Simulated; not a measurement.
# A GaN/AlN heterostructure: alignment and tunnelling

Is the second crystal in GaN/AlN a barrier for electrons, for holes, or both? The lead is GaN wurtzite(0001) and the layer set into it AlN wurtzite(0001), on a common net of side 3.22 Å (+0.0 % and +2.9 % against typed lattice constants near PBE's). Layer spacings come from each crystal relaxed along the normal on that net, and the joins take bond lengths estimated from both crystals. The first steps treat the bulk crystals alone. LDA has lattice constants of its own, so the true strain differs.

Calculated with an electronic-structure code; LDA DFT, plane waves, PAW files, in the first sound run; inputs show where later runs differ.

**1. The starting structure**

Symmetry: P6_3mc, No. 186, hexagonal system. The conventional cell has a = 3.220 Å, b = 3.220 Å, c = 5.240 Å, α = 90.00°, β = 90.00°, γ = 120.00°. Nearest to Ga lie 4 N at 1.97 to 1.98 Å. N has 4 Ga at 1.97 to 1.98 Å nearest. Farther neighbours and most contacts between anions are not listed.

**2. Relaxing along the normal, strain 0, crystal GaN wurtzite(0001)**

The crystal is held to the common net and relaxed along the normal.

The input, input.yaml:

```yaml
crystal:
  lattice:
    - [3.22, 0.0, 0.0]
    - [-1.61, 2.7886018002, 0.0]
    - [0.0, 0.0, 5.24]
  atoms:
    - { symbol: Ga, position: [0.3333333333, 0.6666666667, 0.0] }
    - { symbol: "N", position: [0.3333333333, 0.6666666667, 0.377] }
    - { symbol: Ga, position: [0.6666666667, 0.3333333333, 0.5] }
    - { symbol: "N", position: [0.6666666667, 0.3333333333, 0.877] }
kpoints:
  mp_grid: { grid: [8, 8, 4] }
scf:
  occupations: { method: fixed }
  max_iter: 120
hamiltonian:
  xc: lda
output: {}
relax:
  f_tol: 0.01
  max_steps: 40
  cell: { fix: [a, b, angles] }
```

Started as:

```
> dft run input.yaml --threads 4 --pin off --max-ram 16384MiB --backend cpu --events-out ev --progress --plain --runs-dir out
```

Numbers of over 12 decimals in the logs are rounded to 6 here.

What it wrote:

```text
Engine: dft, aarch64-unknown-linux-gnu
Pseudopotentials: kind: paw
Pseudopotential: Ga, paw, valence charge 13, recommended cutoff 420 eV (normal), Ga.paw
Pseudopotential: N, paw, valence charge 5, recommended cutoff 420 eV (normal), N.paw
Functional definition: SPW92
  exchange = slater_x
  correlation = pw_c
Crystal: 4 atoms, lattice volume = 47.052 Å³
Basis set: ecut = 420 eV, 941 PW (Γ)
Bands: 22, of which v1, the nominal top of the filled ones, is band 18 counted from 1 (17 counted from 0)
Symmetry: 12 space group operations
Space group: P63mc (ITA 186), of the structure as read, at distance tolerance 3.6e-5 Å
k-points: 30 of 256 (time reversal used)
Non-local potential: Ga, projectors of the file, l = 0: 2, l = 1: 2, l = 2: 3, l = 3: 1
Non-local potential: N, projectors of the file, l = 0: 2, l = 1: 2, l = 2: 1
PAW form: soft (Blöchl's): semilocal exchange-correlation on the pseudo side does not see the compensation charge
PAW frozen core: Ga, regenerated for the run's functional, and the local potential with it (the file was generated under x = pbe(κ = 0.804, μ = 0.219515), c = pbe(β = 0.066725))
PAW frozen core: N, regenerated for the run's functional, and the local potential with it (the file was generated under x = pbe(κ = 0.804, μ = 0.219515), c = pbe(β = 0.066725))
PAW one-centre angular grid: Ga, 590 points (default); XC on 64 Gauss nodes
PAW one-centre angular grid: N, 110 points (default); XC on 64 Gauss nodes
Initial density: superposition of atomic densities (neutral atoms: chi_scale 0, normalization atom), corrected by the library's trained network
Initial wavefunctions: pseudopotential atomic-orbital guess
Functional: x = slater, c = lda
SCF iter   1: F=—  HF=-8164.110219 eV  |F-HF|=—  |Δ(HF+E_count)|=         —  Δρ=1.37e-2  dr2=8.66e-2  ethr=1.77e-3  ⟨swp⟩=4.1  Hψ=2315  notcnv=0  defer=21
preconditioner: auto → Resta (q_TF=auto, 2.609 Å⁻¹)  ε∞=5.0  [insulator: Δε(μ)=1.608 eV  Ē_g=16.277 eV  n_scr=22 (ndim 8)  ℏωp=32.5 eV  f_vac=0.011  ε∞_Penn≈5.0]
SCF iter   2: F=—  HF=-8164.086171 eV  |F-HF|=—  |Δ(HF+E_count)|=   2.40e-2  Δρ=3.55e-3  dr2=3.18e-3  ethr=2.40e-4  ⟨swp⟩=2.2  Hψ=1144  notcnv=0  defer=60
SCF iter   3: F=—  HF=-8164.085298 eV  |F-HF|=—  |Δ(HF+E_count)|=   8.73e-4  Δρ=1.65e-3  dr2=6.27e-4  ethr=8.83e-6  ⟨swp⟩=2.0  Hψ=717  notcnv=0  defer=60
SCF iter   4: F=—  HF=-8164.085088 eV  |F-HF|=—  |Δ(HF+E_count)|=   2.10e-4  Δρ=1.23e-4  dr2=4.82e-6  ethr=1.74e-6  ⟨swp⟩=2.5  Hψ=1007  notcnv=0  defer=60
SCF iter   5: F=—  HF=-8164.085089 eV  |F-HF|=—  |Δ(HF+E_count)|=   6.77e-7  Δρ=7.67e-5  dr2=1.66e-6  ethr=1.34e-8  ⟨swp⟩=2.0  Hψ=1197  notcnv=0
SCF iter   6: F=-8164.085088 eV  HF=-8164.085088 eV  |F-HF|=2.11e-8  |Δ(HF+E_count)|=   1.18e-6  Δρ=1.42e-5  dr2=9.31e-8  ethr=2.78e-10  ⟨swp⟩=3.0  Hψ=3025  notcnv=0
SCF 1 converged in 6 iterations: F = -8164.085088 eV  dr2 = 9.31e-8
  greatest PAW one-centre occupation: 0.996 electrons in one spin orbital (limit 2), on the Ga atom at site 0 (counted from 0), in its partial waves of l = 2
relax step   1: F+E_penalty+E_count = -8164.08508758 eV  Δ(F+E_penalty+E_count) = +0.000e0 eV  max|allowed force component| = 6.909e-3 eV/Å  Δτ_max = 0.0000 Å  P = -11.031 GPa  Ω = 47.052 Å³  fix = [a, b, alpha, beta, gamma]  reactions: a -11.171, b -11.171 GPa  (6 SCF iters, dr2 threshold 1.00e-7 eV, accepted)
Crystal: 4 atoms, lattice volume = 45.941 Å³
Basis set: ecut = 420 eV, 929 PW (Γ)
Initial density: handed on by an earlier stage of this run
Initial wavefunctions: those handed on with the density
iter 1 solved again at ethr=3.75e-5 eV; its pass at ethr=3.10e-3 eV (dr2=1.35e-2 eV) is discarded
SCF iter   1: F=—  HF=-8164.138199 eV  |F-HF|=—  |Δ(HF+E_count)|=         —  Δρ=5.85e-3  dr2=1.36e-2  ethr=3.75e-5  ⟨swp⟩=1.3  Hψ=3485  notcnv=0  defer=28
automatic band count: iteration 1 solves 21 bands in place of 22: the levels show a gap, and the empty bands left out lie too high to hold charge; the band table lists the bands solved (type scf.n_extra_bands for more)
preconditioner: auto → Resta (q_TF=auto, 2.620 Å⁻¹)  ε∞=5.2  [insulator: Δε(μ)=1.899 eV  Ē_g=15.974 eV  n_scr=22 (ndim 8)  ℏωp=32.9 eV  f_vac=0.007  ε∞_Penn≈5.2]
SCF iter   2: F=—  HF=-8164.134344 eV  |F-HF|=—  |Δ(HF+E_count)|=   3.86e-3  Δρ=2.01e-3  dr2=1.04e-3  ethr=3.75e-5  ⟨swp⟩=2.0  Hψ=870  notcnv=0  defer=30
SCF iter   3: F=—  HF=-8164.134080 eV  |F-HF|=—  |Δ(HF+E_count)|=   2.64e-4  Δρ=9.11e-4  dr2=2.70e-4  ethr=2.88e-6  ⟨swp⟩=1.7  Hψ=658  notcnv=0  defer=30
SCF iter   4: F=—  HF=-8164.134020 eV  |F-HF|=—  |Δ(HF+E_count)|=   6.01e-5  Δρ=1.87e-4  dr2=1.35e-5  ethr=7.49e-7  ⟨swp⟩=2.6  Hψ=1187  notcnv=0  defer=7
SCF iter   5: F=—  HF=-8164.134011 eV  |F-HF|=—  |Δ(HF+E_count)|=   8.99e-6  Δρ=1.01e-4  dr2=2.86e-6  ethr=3.76e-8  ⟨swp⟩=2.0  Hψ=1167  notcnv=0  defer=2
SCF iter   6: F=-8164.134011 eV  HF=-8164.134011 eV  |F-HF|=2.50e-8  |Δ(HF+E_count)|=   3.61e-7  Δρ=2.12e-5  dr2=2.12e-7  ethr=1.11e-9  ⟨swp⟩=3.6  Hψ=2934  notcnv=0
SCF 2 converged in 6 iterations: F = -8164.134011 eV  dr2 = 2.12e-7
relax step   2: F+E_penalty+E_count = -8164.13401064 eV  Δ(F+E_penalty+E_count) = -4.892e-2 eV  max|allowed force component| = 4.712e-2 eV/Å  Δτ_max = 0.0115 Å  P = -7.070 GPa  Ω = 45.941 Å³  energy of the carried Pulay correction = +4.363e-3 eV  fix = [a, b, alpha, beta, gamma]  reactions: a -9.409, b -9.409 GPa  (6 SCF iters, dr2 threshold 4.00e-7 eV, accepted)
Crystal: 4 atoms, lattice volume = 45.669 Å³
Basis set: ecut = 420 eV, 905 PW (Γ)
iter 1 solved again at ethr=2.21e-6 eV; its pass at ethr=3.10e-3 eV (dr2=7.94e-4 eV) is discarded
SCF iter   1: F=—  HF=-8164.137207 eV  |F-HF|=—  |Δ(HF+E_count)|=         —  Δρ=1.39e-3  dr2=8.38e-4  ethr=2.21e-6  ⟨swp⟩=2.1  Hψ=3065  notcnv=0  defer=29
automatic band count: iteration 1 solves 21 bands in place of 22: the levels show a gap, and the empty bands left out lie too high to hold charge; the band table lists the bands solved (type scf.n_extra_bands for more)
preconditioner: auto → Resta (q_TF=auto, 2.622 Å⁻¹)  ε∞=5.2  [insulator: Δε(μ)=1.887 eV  Ē_g=16.006 eV  n_scr=22 (ndim 8)  ℏωp=33.0 eV  f_vac=0.008  ε∞_Penn≈5.2]
SCF iter   2: F=—  HF=-8164.136967 eV  |F-HF|=—  |Δ(HF+E_count)|=   2.40e-4  Δρ=4.41e-4  dr2=5.94e-5  ethr=2.21e-6  ⟨swp⟩=2.0  Hψ=864  notcnv=0  defer=30
SCF iter   3: F=—  HF=-8164.136950 eV  |F-HF|=—  |Δ(HF+E_count)|=   1.65e-5  Δρ=2.12e-4  dr2=1.62e-5  ethr=1.65e-7  ⟨swp⟩=1.0  Hψ=630  notcnv=0
SCF iter   4: F=—  HF=-8164.136946 eV  |F-HF|=—  |Δ(HF+E_count)|=   4.16e-6  Δρ=3.53e-5  dr2=4.93e-7  ethr=4.49e-8  ⟨swp⟩=2.5  Hψ=1144  notcnv=0  defer=1
SCF iter   5: F=-8164.136946 eV  HF=-8164.136946 eV  |F-HF|=1.60e-7  |Δ(HF+E_count)|=   8.42e-8  Δρ=2.02e-5  dr2=1.15e-7  ethr=1.11e-9  ⟨swp⟩=5.0  Hψ=2797  notcnv=0
SCF 3 converged in 5 iterations: F = -8164.136946 eV  dr2 = 1.15e-7
  greatest PAW one-centre occupation: 0.996 electrons in one spin orbital (limit 2), on the Ga atom at site 2 (counted from 0), in its partial waves of l = 2
relax step   3: F+E_penalty+E_count = -8164.13694588 eV  Δ(F+E_penalty+E_count) = -2.935e-3 eV  max|allowed force component| = 2.317e-2 eV/Å  Δτ_max = 0.0017 Å  P = -6.009 GPa  Ω = 45.669 Å³  energy of the carried Pulay correction = +5.448e-3 eV  fix = [a, b, alpha, beta, gamma]  reactions: a -8.986, b -8.986 GPa  (5 SCF iters, dr2 threshold 4.00e-7 eV, accepted)
[...]
relax step   4: F+E_penalty+E_count = -8164.13694953 eV  Δ(F+E_penalty+E_count) = -3.653e-6 eV  max|allowed force component| = 1.344e-2 eV/Å  Δτ_max = 0.0005 Å  P = -6.034 GPa  Ω = 45.677 Å³  energy of the carried Pulay correction = +5.418e-3 eV  fix = [a, b, alpha, beta, gamma]  reactions: a -9.025, b -9.025 GPa  (4 SCF iters, dr2 threshold 3.35e-8 eV, accepted)
[...]
relax step   5: F+E_penalty+E_count = -8164.13694636 eV  Δ(F+E_penalty+E_count) = +3.178e-6 eV  max|allowed force component| = 5.650e-5 eV/Å  Δτ_max = 0.0007 Å  P = -6.046 GPa  Ω = 45.681 Å³  energy of the carried Pulay correction = +5.398e-3 eV  fix = [a, b, alpha, beta, gamma]  reactions: a -9.069, b -9.069 GPa  (4 SCF iters, dr2 threshold 1.13e-8 eV, accepted)
[...]
relax step   6: F+E_penalty+E_count = -8164.13246989 eV  Δ(F+E_penalty+E_count) = +4.476e-3 eV  max|allowed force component| = 9.780e-4 eV/Å  Δτ_max = 0.0000 Å  P = -6.181 GPa  Ω = 45.681 Å³  fix = [a, b, alpha, beta, gamma]  reactions: a -9.149, b -9.149 GPa  stress off target by 2.44e-1 GPa on what of the cell is left free  SCF on the basis re-selected at this cell (its energy is not comparable with the rows above)  (6 SCF iters)
[...]
relax step   7: F+E_penalty+E_count = -8164.13261129 eV  Δ(F+E_penalty+E_count) = -1.414e-4 eV  max|allowed force component| = 8.706e-5 eV/Å  Δτ_max = 0.0003 Å  P = -6.065 GPa  Ω = 45.652 Å³  energy of the carried Pulay correction = +1.197e-4 eV  fix = [a, b, alpha, beta, gamma]  reactions: a -9.099, b -9.099 GPa  (4 SCF iters, dr2 threshold 1.49e-7 eV, accepted)
iter 1 solved again at ethr=2.51e-8 eV; its pass at ethr=3.10e-3 eV (dr2=9.05e-6 eV) is discarded
SCF iter   1: F=—  HF=-8164.132549 eV  |F-HF|=—  |Δ(HF+E_count)|=         —  Δρ=5.59e-6  dr2=9.83e-9  ethr=2.51e-8  ⟨swp⟩=3.1  Hψ=4319  notcnv=0  defer=58
preconditioner: auto → Resta (q_TF=auto, 2.622 Å⁻¹)  ε∞=5.0  [insulator: Δε(μ)=1.876 eV  Ē_g=16.494 eV  n_scr=22 (ndim 8)  ℏωp=33.0 eV  f_vac=0.010  ε∞_Penn≈5.0]
SCF iter   2: F=—  HF=-8164.132548 eV  |F-HF|=—  |Δ(HF+E_count)|=   4.20e-7  Δρ=2.82e-6  dr2=2.87e-9  ethr=2.73e-11  ⟨swp⟩=2.0  Hψ=1199  notcnv=0  defer=7
SCF iter   3: F=—  HF=-8164.132548 eV  |F-HF|=—  |Δ(HF+E_count)|=  1.12e-10  Δρ=1.68e-6  dr2=1.24e-9  ethr=7.97e-12  ⟨swp⟩=2.5  Hψ=1107  notcnv=0  defer=7
SCF iter   4: F=—  HF=-8164.132548 eV  |F-HF|=—  |Δ(HF+E_count)|=  8.46e-11  Δρ=8.30e-7  dr2=2.49e-10  ethr=3.45e-12  ⟨swp⟩=1.0  Hψ=660  notcnv=0  defer=7
SCF iter   5: F=-8164.132548 eV  HF=-8164.132548 eV  |F-HF|=9.09e-13  |Δ(HF+E_count)|=  2.64e-11  Δρ=1.80e-7  dr2=1.59e-11  ethr=1.00e-12  ⟨swp⟩=3.0  Hψ=2521  notcnv=0
SCF 8 converged in 5 iterations: F = -8164.132548 eV  dr2 = 1.59e-11
relax step   8: F+E_penalty+E_count = -8164.13254848 eV  Δ(F+E_penalty+E_count) = +6.281e-5 eV  max|allowed force component| = 8.155e-5 eV/Å  Δτ_max = 0.0000 Å  P = -6.067 GPa  Ω = 45.652 Å³  fix = [a, b, alpha, beta, gamma]  reactions: a -9.099, b -9.099 GPa  stress off target by 2.45e-3 GPa on what of the cell is left free  SCF on the basis re-selected at this cell (its energy is not comparable with the rows above)  (5 SCF iters)
basis re-selected at this cell: Δ(F+E_penalty+E_count) = +6.281e-5 eV, ΔP = -0.002 GPa vs the last step (what re-selecting the basis moved, of the pressure what is left beyond the Pulay correction that the steps carried, after the strain that the cell walked since its last selection, with what the two solves' SCF thresholds leave and, on support functions, any second-order correction that the steps lacked; it is no m [...]
SCF converged after 5 iterations
Free energy (F): -8164.132548 eV
Harris-Foulkes:  -8164.132548 eV  (|F-HF|=9.09e-13)
Internal energy: -8164.132548 eV  (E = F + TS)
E sigma→0 (E₀):  -8164.132548 eV
Fermi energy:    9.408628 eV
--- Per-component energies (eV) ---
  E_band       = -24.623928
  E_kinetic    = 493.406249
  E_local      = -3911.588253  (includes V_loc(G=0)·N_el)
  E_nonlocal   = 955.251691
  E_hartree    = 1794.437472
  E_xc         = -255.403591
  E_vxc        = -268.075092  (∫ρ·V_xc dr)
  E_paw        = -4070.415854  (= ΣΔE_a)
  E_vpaw       = -882.493400  (= ΣTr[D̂ρ^β])
  E_aug_tail   = 0.000044  (compensation charges beyond the density's cutoff)
  E_ewald      = -3173.437354
  E_core_change = 3.617048  (= ΣΔE_core)
  E_smearing   = -0.000000  (= −TS)
  E_closure    = -0.000000  (closes the sum)
  Σ components = -8164.132548   (vs F -8164.132548, Δ=0.00e0)
--- Forces (eV/Å), atoms counted from 1 ---
  atom   1  Ga     0.00000000    -0.00000000    -0.00008081
  atom   2  N      0.00000000    -0.00000000     0.00008228
  atom   3  Ga     0.00000000     0.00000000    -0.00008081
  atom   4  N     -0.00000000     0.00000000     0.00008228
  max |Σ_I F_I| component: 2.95e-6 eV/Å
--- Stress (GPa, compression-positive) ---
       -9.099206       0.000000      -0.000000
        0.000000      -9.099206      -0.000000
       -0.000000      -0.000000      -0.002446
  P = ⅓ Tr σ = -6.0670 GPa (-60.670 kbar)
--- Relaxed structure (6 steps of the walk, 6 accepted, 2 SCFs on fresh bases) ---
  F+E_penalty+E_count = -8164.13254848 eV   max|allowed force component| = 8.155e-5 eV/Å   (the final SCF, on the basis selected at the relaxed cell)
  cell:  # Å, volume = 45.6520 Å³
    - [3.220000, 0, 0]
    - [-1.610000, 2.788602, 0]
    - [0, 0, 5.084135]
  atoms:
    - { symbol: Ga, position: [0.333333, 0.666667, -0.00234691] }
    - { symbol: N, position: [0.333333, 0.666667, 0.379347] }
    - { symbol: Ga, position: [0.666667, 0.333333, 0.497653] }
    - { symbol: N, position: [0.666667, 0.333333, 0.879347] }
```

Run time: 4.7 s. Hardware: 4 threads of Arm Neoverse V2, shared host; peak memory 0.35 GiB.

Step by step:

| step | energy less that of the first step (eV) | largest force component (eV/Å) | pressure (GPa) | volume (Å³) |
| --- | --- | --- | --- | --- |
| 1 | 0.0000 | 0.0069 | -11.03 | 47.05 |
| 2 | -0.0489 | 0.0471 | -7.07 | 45.94 |
| 3 | -0.0519 | 0.0232 | -6.01 | 45.67 |
| 4 | -0.0519 | 0.0134 | -6.03 | 45.68 |
| 5 | -0.0519 | 0.0001 | -6.05 | 45.68 |
| 6* | -0.0474 | 0.0010 | -6.18 | 45.68 |
| 7 | -0.0475 | 0.0001 | -6.06 | 45.65 |
| 8* | -0.0475 | 0.0001 | -6.07 | 45.65 |

Relaxation steps marked * repeat the geometry before them on a plane-wave basis chosen anew for their cell, so energy and pressure can jump there.

Forces are held to the 12 operations that the run works with; a distortion that breaks them can't arise in this run.

| conventional cell, symmetrised | before | after | change |
| --- | --- | --- | --- |
| a (Å) | 3.220 | 3.220 | +0.0 % |
| b (Å) | 3.220 | 3.220 | +0.0 % |
| c (Å) | 5.240 | 5.084 | -3.0 % |
| volume (Å³/atom) | 11.76 | 11.41 | -3.0 % |

The atoms that moved most (Å, as changes of fractional coordinates times the final cell):

| atom | dx | dy | dz | length |
| --- | --- | --- | --- | --- |
| N2 | 0.000 | 0.000 | 0.012 | 0.012 |
| Ga3 | 0.000 | 0.000 | -0.012 | 0.012 |
| Ga1 | 0.000 | 0.000 | -0.012 | 0.012 |
| N4 | 0.000 | 0.000 | 0.012 | 0.012 |

The relaxed structure:

```xyz
4
Lattice="3.2200 0.0000 0.0000 -1.6100 2.7886 0.0000 0.0000 0.0000 5.0841" Properties=species:S:1:pos:R:3 pbc="T T T"
Ga    0.0000    1.8591   -0.0119
N     0.0000    1.8591    1.9287
Ga    1.6100    0.9295    2.5301
N     1.6100    0.9295    4.4707
```

This step gave:

- free energy: -8164.1325 eV
- Fermi energy: 9.409 eV
- pressure: -6.067 GPa

The relaxation ends with a largest force component of 8.2e-5 eV/Å.

**3. The bulk crystal and its band edges, strain 0, crystal GaN wurtzite(0001)**

The band edges of this cell are searched, off the mesh as well.

The input, input.yaml:

```yaml
crystal:
  lattice:
    - [3.22, 0.0, 0.0]
    - [-1.61, 2.7886018002, 0.0]
    - [0.0, 0.0, 5.0841353663]
  atoms:
    - { symbol: Ga, position: [0.3333333333, 0.6666666667, -0.0023469093] }
    - { symbol: "N", position: [0.3333333333, 0.6666666667, 0.3793469093] }
    - { symbol: Ga, position: [0.6666666667, 0.3333333333, 0.4976530907] }
    - { symbol: "N", position: [0.6666666667, 0.3333333333, 0.8793469093] }
kpoints:
  mp_grid: { grid: [12, 12, 6] }
  band_path: { path: [VBM, CBM], npoints: 24 }
scf:
  occupations: { method: fixed }
  max_iter: 120
hamiltonian:
  xc: lda
output:
  eigenvalues: true
checkpoint:
  write: GaN.run
  compress: false
  write_wavefunctions: false
```

What it wrote:

```text
[...]
Crystal: 4 atoms, lattice volume = 45.652 Å³
Basis set: ecut = 420 eV, 905 PW (Γ)
Bands: 22, of which v1, the nominal top of the filled ones, is band 18 counted from 1 (17 counted from 0)
Symmetry: 12 space group operations
[...]
k-points: 76 of 864 (time reversal used)
[...]
SCF iter   1: F=—  HF=-8164.156592 eV  |F-HF|=—  |Δ(HF+E_count)|=         —  Δρ=1.35e-2  dr2=7.97e-2  ethr=1.77e-3  ⟨swp⟩=4.3  Hψ=5874  notcnv=0  defer=68
[...]
SCF iter   7: F=-8164.133011 eV  HF=-8164.133011 eV  |F-HF|=1.61e-8  |Δ(HF+E_count)|=   3.67e-8  Δρ=5.98e-6  dr2=1.50e-8  ethr=1.83e-10  ⟨swp⟩=2.9  Hψ=3804  notcnv=0
SCF 1 converged in 7 iterations: F = -8164.133011 eV  dr2 = 1.50e-8
[...]
NSCF: frozen V_eff on 28 k-points
[...]
SCF converged after 7 iterations
Free energy (F): -8164.133011 eV
[...]
Internal energy: -8164.133011 eV  (E = F + TS)
E sigma→0 (E₀):  -8164.133011 eV
Fermi energy:    9.408338 eV
[...]
--- Band table (eV; the first three rows and the last of 76) ---
  k-point 0: bands = [... 14 lower, 8.1482, 9.2835, 9.2835, 9.4083, 11.2847, 13.1493, 18.6177, 18.7845]
  k-point 1: bands = [... 14 lower, 8.2210, 8.6217, 9.2043, 9.2043, 11.9443, 13.2322, 18.4032, 18.8135]
  k-point 2: bands = [... 14 lower, 8.4218, 8.4218, 8.9901, 8.9901, 12.8816, 13.4133, 17.9491, 18.3824]
  k-point 75: bands = [... 14 lower, 5.0853, 5.0853, 8.0057, 8.0057, 15.8535, 15.8535, 16.6588, 16.6588]
```

The job ended after 2.7 s (4 threads; peak memory 0.38 GiB; 9.7 s of CPU time).

The column dr2 measures how far the density is from self-consistency, as an energy; F and HF (Harris–Foulkes) agree once it is small.

Numbers from this step:

```yaml
free_energy: -8164.1330 eV
fermi_energy: 9.408 eV
gap_on_the_k_mesh: 1.876 eV
gap_on_path: 1.876 eV, by band count; negative where bands overlap
edge_places_on_path: 0, 0 1/A along the path
```

Levels at VBM (eV): -7.08, -1.26, -1.26, -0.12, -0.12, 0.00, 1.88, 3.74.

The searched edges give 1.88 eV, as on the mesh.

[end of part 1 of 5]

[Logs are printed without paths, hosts, clocks, repeated set-up lines and the standing remarks that a program may print on its own settings, such as how far it seeks lower states.]

[Hosts, paths, dates, database ids (printed as entryN), source tags and the programs' standing remarks are cut or masked in the printed files.]
